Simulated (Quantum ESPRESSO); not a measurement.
# Simulated XPS, UPS and emission spectra of CsSnI3, part 4 of 17

Wanted: projected DOS of CsSnI3, weighted into photoemission and X-ray emission spectra, at several levels of theory.

Quantum ESPRESSO 7.5; DFT, PBE, plane waves, ultrasoft GBRV pseudopotentials, scalar-relativistic (the session's first sound run).

So far. Step 2 (The base run: self-consistent run): At this level the gap is 0.30 eV on the k-mesh of the self-consistent run, which can miss the band edges.

The database entry behind the starting cell lists a temperature of 500 K, so it need not match the best structure at ambient conditions.

### 4. Projected DOS and spectra (continued)

Maxima picked by a test of local sharpness, so broad peaks and shoulders can be missing; peaks within 0.45 eV of a curve's cut are left out. Valence peaks, by row:

```
photon energy (eV)  binding energy (eV)  height (% of the maximum within 13 eV)  main shell  its share (%)
              21.2                9.125                                     100       Cs 5p          99.15
              21.2                4.175                                   24.65        I 5p          85.72
              21.2                2.275                                   92.79        I 5p          97.65
              40.8                22.12                                   221.5       Sn 4d          99.17
              40.8                12.77                                   12.94        I 5s          60.46
              40.8                9.125                                   86.91       Cs 5p          97.13
              40.8                4.175                                   27.72        I 5p          80.56
              40.8                2.275                                     100        I 5p          95.76
               400                22.12                                   366.5       Sn 4d          96.15
               400                12.77                                   49.52        I 5s           87.2
               400                9.125                                   76.61       Cs 5p           93.8
               400                4.175                                   29.57        I 5p          74.81
               400                3.225                                   55.22        I 5p          88.18
               400                2.275                                     100        I 5p          94.87
              1487                12.77                                   42.73        I 5s          89.71
              1487                9.125                                   77.97       Cs 5p          95.32
              1487                4.175                                   28.93        I 5p          77.31
              1487                3.225                                   54.65        I 5p          90.08
              1487                2.275                                     100        I 5p          95.92
              5415                12.77                                    57.4        I 5s          94.55
              5415                9.125                                   81.17       Cs 5p           95.4
              5415                4.175                                   28.84        I 5p          77.68
              5415                3.225                                   54.76        I 5p          90.05
              5415                2.275                                     100        I 5p          96.07
```

Window up to 5.8 eV. Shell moments, by row:

```
element  shell  occupied states an atom  centre of occupied part (eV)  rms width of occupied part (eV)  centre up to the window's top (eV)  rms width up to the window's top (eV)
     Cs     5s                    1.997                        -22.32                          0.07069                              -22.32                                0.07069
     Cs     6s                   0.2469                        -5.809                            4.557                               2.425                                  3.848
     Cs     5p                    5.946                        -9.115                           0.1371                              -9.115                                 0.1371
     Cs     6p                   0.8028                        -7.803                            5.198                              0.4629                                   6.68
     Cs     5d                   0.8931                        -6.515                            4.931                               3.315                                  3.787
      I     5s                    1.761                        -12.47                            1.632                               -10.8                                  5.108
      I     5p                     5.11                        -2.932                            1.338                              -2.124                                  2.533
     Sn     4d                    9.976                        -22.12                           0.5816                               -22.1                                   1.01
     Sn     5s                    1.863                        -6.259                             2.95                              -5.753                                  3.532
     Sn     5p                    1.585                        -4.593                            2.951                              0.5788                                  3.734
```

The spectra weight each projected shell by its atomic cross section (Dirac–Hartree–Slater) and angular factor, for unpolarised light with the analyser at 60° from the beam. Broadening, on top of any smearing of the DOS itself: a Gaussian of 0.3 eV and a Lorentzian of 0.05 eV plus 0.08 times the binding energy (full widths). Curves are cut 10 eV under the photon energy, above any shell that the free atom's threshold puts out of reach, or at the lower edge of the window: 11.2 eV at 21.2 eV, 22.6 eV at 40.8 eV, 22.6 eV at 400 eV, 22.6 eV at 1486.7 eV and 22.6 eV at 5414.7 eV. Dipole terms alone, which is rough above 3 keV; no background, satellites or final-state effects.

Share of each shell in the spectrum's area (%), by photon energy:

```
shell  21.2 eV  40.8 eV  400 eV  1486.7 eV  5414.7 eV
Cs 5s      0.0      0.4     2.3        3.0        5.8
Cs 5p     43.9     15.5     9.0       13.5       18.9
 I 5s      0.0      2.1     7.9       10.2       19.4
 I 5p     53.7     23.5    16.0       23.3       31.4
Sn 4d      0.0     56.0    61.7       46.3       18.4
Sn 5s      0.0      0.7     1.9        2.3        4.4
Sn 5p      1.7      1.0     0.8        1.2        1.5
```

### 5. The base run: bands

The bands are solved at chosen points on the fixed potential.

Contents of bands.in:

```
&control
  calculation = 'bands'
  prefix = 'pes'
  outdir = './tmp'
  pseudo_dir = './pp'
  verbosity = 'high'
/
&system
  ibrav = 0
  nat = 5
  ntyp = 3
  ecutwfc = 40.0
  ecutrho = 200.0
  occupations = 'smearing'
  nbnd = 36
  smearing = 'fd'
  degauss = 0.00147
/
&electrons
  conv_thr = 3e-08
  mixing_beta = 0.5
  electron_maxstep = 120
  diago_full_acc = .true.
/
ATOMIC_SPECIES
Cs 132.9055 cs_pbe_v1.uspp.F.UPF
I 126.9045 i_pbe_v1.uspp.F.UPF
Sn 118.7100 sn_pbe_v1.4.uspp.F.UPF
CELL_PARAMETERS angstrom
 6.205700000 0.000000000 0.000000000
 0.000000000 6.205700000 0.000000000
 0.000000000 0.000000000 6.205700000
ATOMIC_POSITIONS crystal
Cs 0.000000000 0.000000000 0.000000000
I 0.500000000 0.500000000 0.000000000
I 0.500000000 0.000000000 0.500000000
I 0.000000000 0.500000000 0.500000000
Sn 0.500000000 0.500000000 0.500000000
K_POINTS crystal
92
 0.00000000 0.00000000 0.00000000 1
 0.00000000 0.03333333 0.00000000 1
 0.00000000 0.06666667 0.00000000 1
 0.00000000 0.10000000 0.00000000 1
 0.00000000 0.13333333 0.00000000 1
 0.00000000 0.16666667 0.00000000 1
 ! [... 84 more points ...]
 0.50000000 0.50000000 0.03333333 1
 0.50000000 0.50000000 0.00000000 1
```

Command:

```bash
OMP_NUM_THREADS=1 mpirun -n 4 pw.x -nk 4 -in bands.in > bands.out
```

The log of the run:

```text
[banner, memory and clock lines left out]
Program PWSCF v.7.5 starts

          URL

     Atomic positions and unit cell read from directory:
     ./tmp/pes.save/

     Message from routine setup:
     using ibrav=0 with symmetry is DISCOURAGED, use correct ibrav instead

     G-vector sticks info

     bravais-lattice index     =            0
     lattice parameter (alat)  =      11.7271  a.u.
     unit-cell volume          =    1612.7570 (a.u.)^3
     number of atoms/cell      =            5
     number of atomic types    =            3
     number of electrons       =        44.00
     number of Kohn-Sham states=           36
     kinetic-energy cutoff     =      40.0000  Ry
     charge density cutoff     =     200.0000  Ry
     Exchange-correlation=  SLA  PW   PBX  PBC
                           (   1   4   3   4   0   0   0)

     celldm(1)=  11.727073  celldm(2)=   0.000000  celldm(3)=   0.000000
     celldm(4)=   0.000000  celldm(5)=   0.000000  celldm(6)=   0.000000

     crystal axes: (cart. coord. in units of alat)
               a(1) = (   1.000000   0.000000   0.000000 )
               a(2) = (   0.000000   1.000000   0.000000 )
               a(3) = (   0.000000   0.000000   1.000000 )

     reciprocal axes: (cart. coord. in units 2 pi/alat)
               b(1) = (  1.000000  0.000000  0.000000 )
               b(2) = (  0.000000  1.000000  0.000000 )
               b(3) = (  0.000000  0.000000  1.000000 )

     PseudoPot. # 1 for Cs read from file:
     ./pp/cs_pbe_v1.uspp.F.UPF
     Pseudo is Ultrasoft + core correction, Zval =  9.0
     Generated by new atomic code, or converted to UPF format
     Using radial grid of  905 points,  6 beta functions with:
                l(1) =   0
                l(2) =   0
                l(3) =   1
                l(4) =   1
                l(5) =   2
                l(6) =   2
     Q(r) pseudized with  6 coefficients,  rinner =    1.500   1.500   1.500
                                                       1.500   1.500

     PseudoPot. # 2 for I  read from file:
     ./pp/i_pbe_v1.uspp.F.UPF
     Pseudo is Ultrasoft + core correction, Zval =  7.0
     Generated by new atomic code, or converted to UPF format
     Using radial grid of  893 points,  6 beta functions with:
                l(1) =   0
                l(2) =   0
                l(3) =   1
                l(4) =   1
                l(5) =   2
                l(6) =   2
     Q(r) pseudized with  8 coefficients,  rinner =    1.500   1.500   1.500
                                                       1.500   1.500

     PseudoPot. # 3 for Sn read from file:
     ./pp/sn_pbe_v1.4.uspp.F.UPF
     Pseudo is Ultrasoft + core correction, Zval = 14.0
     Generated by new atomic code, or converted to UPF format
     Using radial grid of  891 points,  6 beta functions with:
                l(1) =   0
                l(2) =   0
                l(3) =   1
                l(4) =   1
                l(5) =   2
                l(6) =   2
     Q(r) pseudized with  8 coefficients,  rinner =    1.350   1.350   1.350
                                                       1.350   1.350

     atomic species   valence    mass     pseudopotential
     Cs                9.00   132.90550     Cs( 1.00)
     I                 7.00   126.90450     I ( 1.00)
     Sn               14.00   118.71000     Sn( 1.00)

     48 Sym. Ops., with inversion, found

                                    s                        frac. trans.

      isym =  1     identity

 cryst.   s( 1) = (     1          0          0      )
                  (     0          1          0      )
                  (     0          0          1      )

 cart.    s( 1) = (  1.0000000  0.0000000  0.0000000 )
                  (  0.0000000  1.0000000  0.0000000 )
                  (  0.0000000  0.0000000  1.0000000 )

      isym =  2     180 deg rotation - cart. axis [0,0,1]

 cryst.   s( 2) = (    -1          0          0      )
                  (     0         -1          0      )
                  (     0          0          1      )

 cart.    s( 2) = ( -1.0000000  0.0000000  0.0000000 )
                  (  0.0000000 -1.0000000  0.0000000 )
                  (  0.0000000  0.0000000  1.0000000 )

      isym =  3     180 deg rotation - cart. axis [0,1,0]

 cryst.   s( 3) = (    -1          0          0      )
                  (     0          1          0      )
                  (     0          0         -1      )

 cart.    s( 3) = ( -1.0000000  0.0000000  0.0000000 )
                  (  0.0000000  1.0000000  0.0000000 )
                  (  0.0000000  0.0000000 -1.0000000 )

      isym =  4     180 deg rotation - cart. axis [1,0,0]

 cryst.   s( 4) = (     1          0          0      )
                  (     0         -1          0      )
                  (     0          0         -1      )

 cart.    s( 4) = (  1.0000000  0.0000000  0.0000000 )
                  (  0.0000000 -1.0000000  0.0000000 )
                  (  0.0000000  0.0000000 -1.0000000 )

      isym =  5     180 deg rotation - cart. axis [1,1,0]

 cryst.   s( 5) = (     0          1          0      )
[...]
cart.    s( 5) = (  0.0000000  1.0000000  0.0000000 )
[...]
isym =  6     180 deg rotation - cart. axis [1,-1,0]

 cryst.   s( 6) = (     0         -1          0      )
[...]
cart.    s( 6) = (  0.0000000 -1.0000000  0.0000000 )
[...]
isym =  7      90 deg rotation - cart. axis [0,0,-1]

 cryst.   s( 7) = (     0         -1          0      )
[...]
cart.    s( 7) = (  0.0000000  1.0000000  0.0000000 )
[...]
isym =  8      90 deg rotation - cart. axis [0,0,1]

 cryst.   s( 8) = (     0          1          0      )
[...]
cart.    s( 8) = (  0.0000000 -1.0000000  0.0000000 )
[...]
isym =  9     180 deg rotation - cart. axis [1,0,1]

 cryst.   s( 9) = (     0          0          1      )
[...]
cart.    s( 9) = (  0.0000000  0.0000000  1.0000000 )
[...]
isym = 10     180 deg rotation - cart. axis [-1,0,1]

 cryst.   s(10) = (     0          0         -1      )
[...]
cart.    s(10) = (  0.0000000  0.0000000 -1.0000000 )
[...]
isym = 11      90 deg rotation - cart. axis [0,1,0]

 cryst.   s(11) = (     0          0         -1      )
[...]
cart.    s(11) = (  0.0000000  0.0000000  1.0000000 )
[...]
isym = 12      90 deg rotation - cart. axis [0,-1,0]

 cryst.   s(12) = (     0          0          1      )
[...]
k(   16) = (   0.0000000   0.5000000   0.0000000), wk =   0.0217391
[...]
cryst. coord.
[...]
k(   85) = (   0.5000000   0.5000000   0.2333333), wk =   0.0217391
        k(   86) = (   0.5000000   0.5000000   0.2000000), wk =   0.0217391
        k(   87) = (   0.5000000   0.5000000   0.1666667), wk =   0.0217391
        k(   88) = (   0.5000000   0.5000000   0.1333333), wk =   0.0217391
        k(   89) = (   0.5000000   0.5000000   0.1000000), wk =   0.0217391
        k(   90) = (   0.5000000   0.5000000   0.0666667), wk =   0.0217391
        k(   91) = (   0.5000000   0.5000000   0.0333333), wk =   0.0217391
        k(   92) = (   0.5000000   0.5000000   0.0000000), wk =   0.0217391

     Dense  grid:    76957 G-vectors     FFT dimensions: (  54,  54,  54)

     Smooth grid:    55179 G-vectors     FFT dimensions: (  48,  48,  48)

     Dynamical RAM for                 wfc:       3.78 MB

     Dynamical RAM for     wfc (w. buffer):       3.78 MB

     Dynamical RAM for           str. fact:       3.52 MB

     Dynamical RAM for           local pot:       0.00 MB

     Dynamical RAM for          nlocal pot:       9.46 MB

     Dynamical RAM for                qrad:       3.41 MB

     Dynamical RAM for          rho,v,vnew:       7.13 MB

     Dynamical RAM for           G-vectors:       4.82 MB

     Dynamical RAM for          h,s,v(r/c):       0.24 MB

     Dynamical RAM for          <psi|beta>:       0.05 MB

     Dynamical RAM for                 psi:       7.57 MB

     Dynamical RAM for                hpsi:       7.57 MB

     Dynamical RAM for                spsi:       7.57 MB

     Dynamical RAM for      wfcinit/wfcrot:       7.60 MB

     Dynamical RAM for           addusdens:      56.36 MB

     Check: negative core charge=   -0.000003

     The potential is recalculated from file :
     ./tmp/pes.save/charge-density

     Starting wfcs are   34 randomized atomic wfcs +    2 random wfcs

     Band Structure Calculation
     Davidson diagonalization with overlap

     Computing kpt #:     1  of    23 on this pool

     Computing kpt #:     2  of    23 on this pool

     Computing kpt #:     3  of    23 on this pool

     Computing kpt #:     4  of    23 on this pool

     Computing kpt #:     5  of    23 on this pool

     Computing kpt #:     6  of    23 on this pool

     Computing kpt #:     7  of    23 on this pool

     Computing kpt #:     8  of    23 on this pool

     Computing kpt #:     9  of    23 on this pool

     Computing kpt #:    10  of    23 on this pool

     Computing kpt #:    11  of    23 on this pool

     Computing kpt #:    12  of    23 on this pool

     Computing kpt #:    13  of    23 on this pool

     Computing kpt #:    14  of    23 on this pool

     Computing kpt #:    15  of    23 on this pool

     Computing kpt #:    16  of    23 on this pool

     Computing kpt #:    17  of    23 on this pool

     Computing kpt #:    18  of    23 on this pool

     Computing kpt #:    19  of    23 on this pool

     Computing kpt #:    20  of    23 on this pool

     Computing kpt #:    21  of    23 on this pool

     Computing kpt #:    22  of    23 on this pool

     Computing kpt #:    23  of    23 on this pool

     ethr =  6.82E-11,  avg # of iterations = 61.3

     End of band structure calculation

          k = 0.0000 0.0000 0.0000 (  6931 PWs)   bands (ev):

   -18.0442 -17.8712 -17.8712 -17.8523 -17.8523 -17.8523  -9.0083  -8.2843
    -8.2843  -4.8347  -4.8347  -4.8347  -1.9784  -0.4517  -0.4517  -0.4517
     1.9324   1.9324   1.9324   2.0933   2.0933   2.0933   6.4547   7.3814
     7.3814   7.7120   7.7120   7.7120   8.9635   8.9635   8.9635  10.0543
    10.0543  10.0543  12.2689  12.2689

          k = 0.0000 0.0333 0.0000 (  6919 PWs)   bands (ev):

   -18.0442 -17.8712 -17.8712 -17.8523 -17.8523 -17.8523  -9.0068  -8.2861
    -8.2843  -4.8347  -4.8347  -4.8345  -1.9976  -0.4506  -0.4506  -0.4228
     1.9304   1.9304   1.9305   2.0912   2.0912   2.0915   6.4665   7.3879
     7.3911   7.7157   7.7219   7.7219   8.9140   8.9599   8.9599  10.0390
    10.0659  10.0659  12.2608  12.2715

          k = 0.0000 0.0667 0.0000 (  6903 PWs)   bands (ev):

   -18.0442 -17.8712 -17.8711 -17.8523 -17.8523 -17.8523  -9.0024  -8.2915
    -8.2842  -4.8344  -4.8344  -4.8338  -2.0507  -0.4472  -0.4472  -0.3409
     1.9246   1.9246   1.9249   2.0850   2.0850   2.0865   6.5017   7.4074
     7.4200   7.7268   7.7514   7.7514   8.7727   8.9498   8.9498   9.9944
    10.0998  10.0998  12.2095  12.2793

          k = 0.0000 0.1000 0.0000 (  6903 PWs)   bands (ev):

   -18.0441 -17.8712 -17.8711 -17.8523 -17.8523 -17.8523  -8.9951  -8.3004
    -8.2840  -4.8341  -4.8341  -4.8328  -2.1277  -0.4417  -0.4417  -0.2169
     1.9149   1.9149   1.9160   2.0754   2.0754   2.0795   6.5593   7.4393
     7.4674   7.7452   7.7998   7.7998   8.5573   8.9349   8.9349   9.9244
    10.1536  10.1536  12.0750  12.2921

          k = 0.0000 0.1333 0.0000 (  6883 PWs)   bands (ev):

[...]
10.2236  10.2236  11.8764  12.2826

          k = 0.0000 0.1667 0.0000 (  6871 PWs)   bands (ev):

[...]
10.3054  10.3054  11.6455  12.1331

          k = 0.0000 0.2000 0.0000 (  6880 PWs)   bands (ev):

[...]
10.3925  10.3925  11.3994  11.9751

          k = 0.0000 0.2333 0.0000 (  6900 PWs)   bands (ev):

[...]
10.4757  10.4757  11.1474  11.8209

          k = 0.0000 0.2667 0.0000 (  6888 PWs)   bands (ev):

[...]
10.5398  10.5398  10.8959  11.6882

          k = 0.0000 0.3000 0.0000 (  6892 PWs)   bands (ev):

[...]
10.5620  10.5620  10.6501  11.6011

          k = 0.0000 0.3333 0.0000 (  6908 PWs)   bands (ev):

[...]
10.4151  10.5208  10.5208  11.5022

          k = 0.0000 0.3667 0.0000 (  6912 PWs)   bands (ev):

[...]
10.1971  10.4159  10.4159  11.3411

          k = 0.0000 0.4000 0.0000 (  6900 PWs)   bands (ev):

[...]
10.0043  10.2671  10.2671  11.2020

          k = 0.0000 0.4333 0.0000 (  6908 PWs)   bands (ev):

[...]
9.8482  10.0960  10.0960  11.0938

          k = 0.0000 0.4667 0.0000 (  6884 PWs)   bands (ev):

[...]
9.7442   9.9212   9.9212  11.0248

          k = 0.0000 0.5000 0.0000 (  6920 PWs)   bands (ev):

[...]
9.7072   9.8067   9.8067  11.0010

[...]
9.8655  10.4221  10.7495  10.7683

          k = 0.3333 0.3333 0.0000 (  6883 PWs)   bands (ev):

[...]
9.8828  10.6205  10.6786  10.7875

          k = 0.3000 0.3000 0.0000 (  6865 PWs)   bands (ev):

[...]
9.8692  10.5627  10.8292  10.9107

          k = 0.2667 0.2667 0.0000 (  6887 PWs)   bands (ev):

[...]
9.9148  10.4577  10.9371  11.0394

          k = 0.2333 0.2333 0.0000 (  6885 PWs)   bands (ev):

[...]
10.2453  10.3643  10.8738  11.2486

          k = 0.2000 0.2000 0.0000 (  6903 PWs)   bands (ev):

[...]
10.2828  10.4994  10.8711  11.4585

          k = 0.1667 0.1667 0.0000 (  6893 PWs)   bands (ev):

[...]
7.7235   7.8398   7.9163   7.9833   8.0721   8.4445   8.8124   9.8717
    10.2135  10.4745  11.1460  11.6685

          k = 0.1333 0.1333 0.0000 (  6899 PWs)   bands (ev):

   -18.0440 -17.8711 -17.8709 -17.8524 -17.8523 -17.8523  -8.9621  -8.3247
    -8.2983  -4.8338  -4.8325  -4.8280  -2.4211  -0.4158  -0.2179   0.0892
     1.7664   1.8759   1.9513   2.0264   2.0283   2.1147   6.8001   7.5932
     7.6094   7.8930   7.9471   7.9855   8.1733   8.4334   8.8579   9.9096
    10.1564  10.3551  11.5215  11.8727

          k = 0.1000 0.1000 0.0000 (  6917 PWs)   bands (ev):

   -18.0441 -17.8711 -17.8710 -17.8523 -17.8523 -17.8523  -8.9820  -8.3078
    -8.2921  -4.8342  -4.8334  -4.8305  -2.2599  -0.4313  -0.3188  -0.1123
     1.8398   1.8995   1.9458   2.0421   2.0551   2.1027   6.6567   7.5113
[... further rows ...]
```

Wall time 92 s (4 MPI ranks of Arm Neoverse V2, shared host); 6.1 min of CPU time.

Numbers from this step:

- gap on the path: 0.3014 eV
- least direct gap on the path: 0.3014 eV
- valence top on path: -3.00e-4 eV

(Part 4 of 17 ends here.)

[Logs are printed without paths, hosts, clocks, repeated set-up lines and the standing remarks that a program may print on its own settings, such as how far it seeks lower states.]

[Hosts, paths, dates, database ids (printed as entryN), source tags and the programs' standing remarks are cut or masked in the printed files.]

[Maps of the electrostatic potential energy from the unnamed code leave out the sawtooth potential of an applied field or a dipole correction, so their vacuum need not be flat; work functions include it.]

[Peak lists hold at most the 14 tallest peaks of each spectrum; further lines can be left out.]
